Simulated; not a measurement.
Computed results, one entry a study.

```
GeH2 (model cell, started as rutile): the cell at rest
1.0
     4.31615    0.00000    0.00000
     0.00000    4.31615    0.00000
     0.00000    0.00000    3.25013
Ge H
2 4
Direct
  0.00000 0.00000 0.00000
  0.50000 0.50000 0.50000
  0.30963 0.30963 0.00000
  0.69037 0.69037 0.00000
  0.80963 0.19037 0.50000
  0.19037 0.80963 0.50000
# method: DFT PBEsol, scalar-relativistic, plane waves, PAW
# program: unnamed code
# settings of one run: cutoff 420 eV, 8×8×10 k-mesh, Methfessel-Paxton occupations, smearing width 0.15 eV
# cost: 4 runs, 17 s in all on 8 threads of Arm Neoverse V2, shared host (the runs of this entry)
# notes: The structure was built from a prototype and need not be the compound’s stable phase. The starting cell was built on a prototype and not taken from a measurement, so the phase need not exist.
# space group after relaxation (within 0.01 Å): P4_2/mnm
# lattice constant a: 4.316 Å
# lattice constant b: 4.316 Å
# lattice constant c: 3.250 Å
# volume per atom: 10.1 Å³
```

[Logs are printed without paths, hosts, clocks, repeated set-up lines and the standing remarks that a program may print on its own settings, such as how far it seeks lower states.]

[Hosts, paths, dates, database ids (printed as entryN), source tags and the programs' standing remarks are cut or masked in the printed files.]
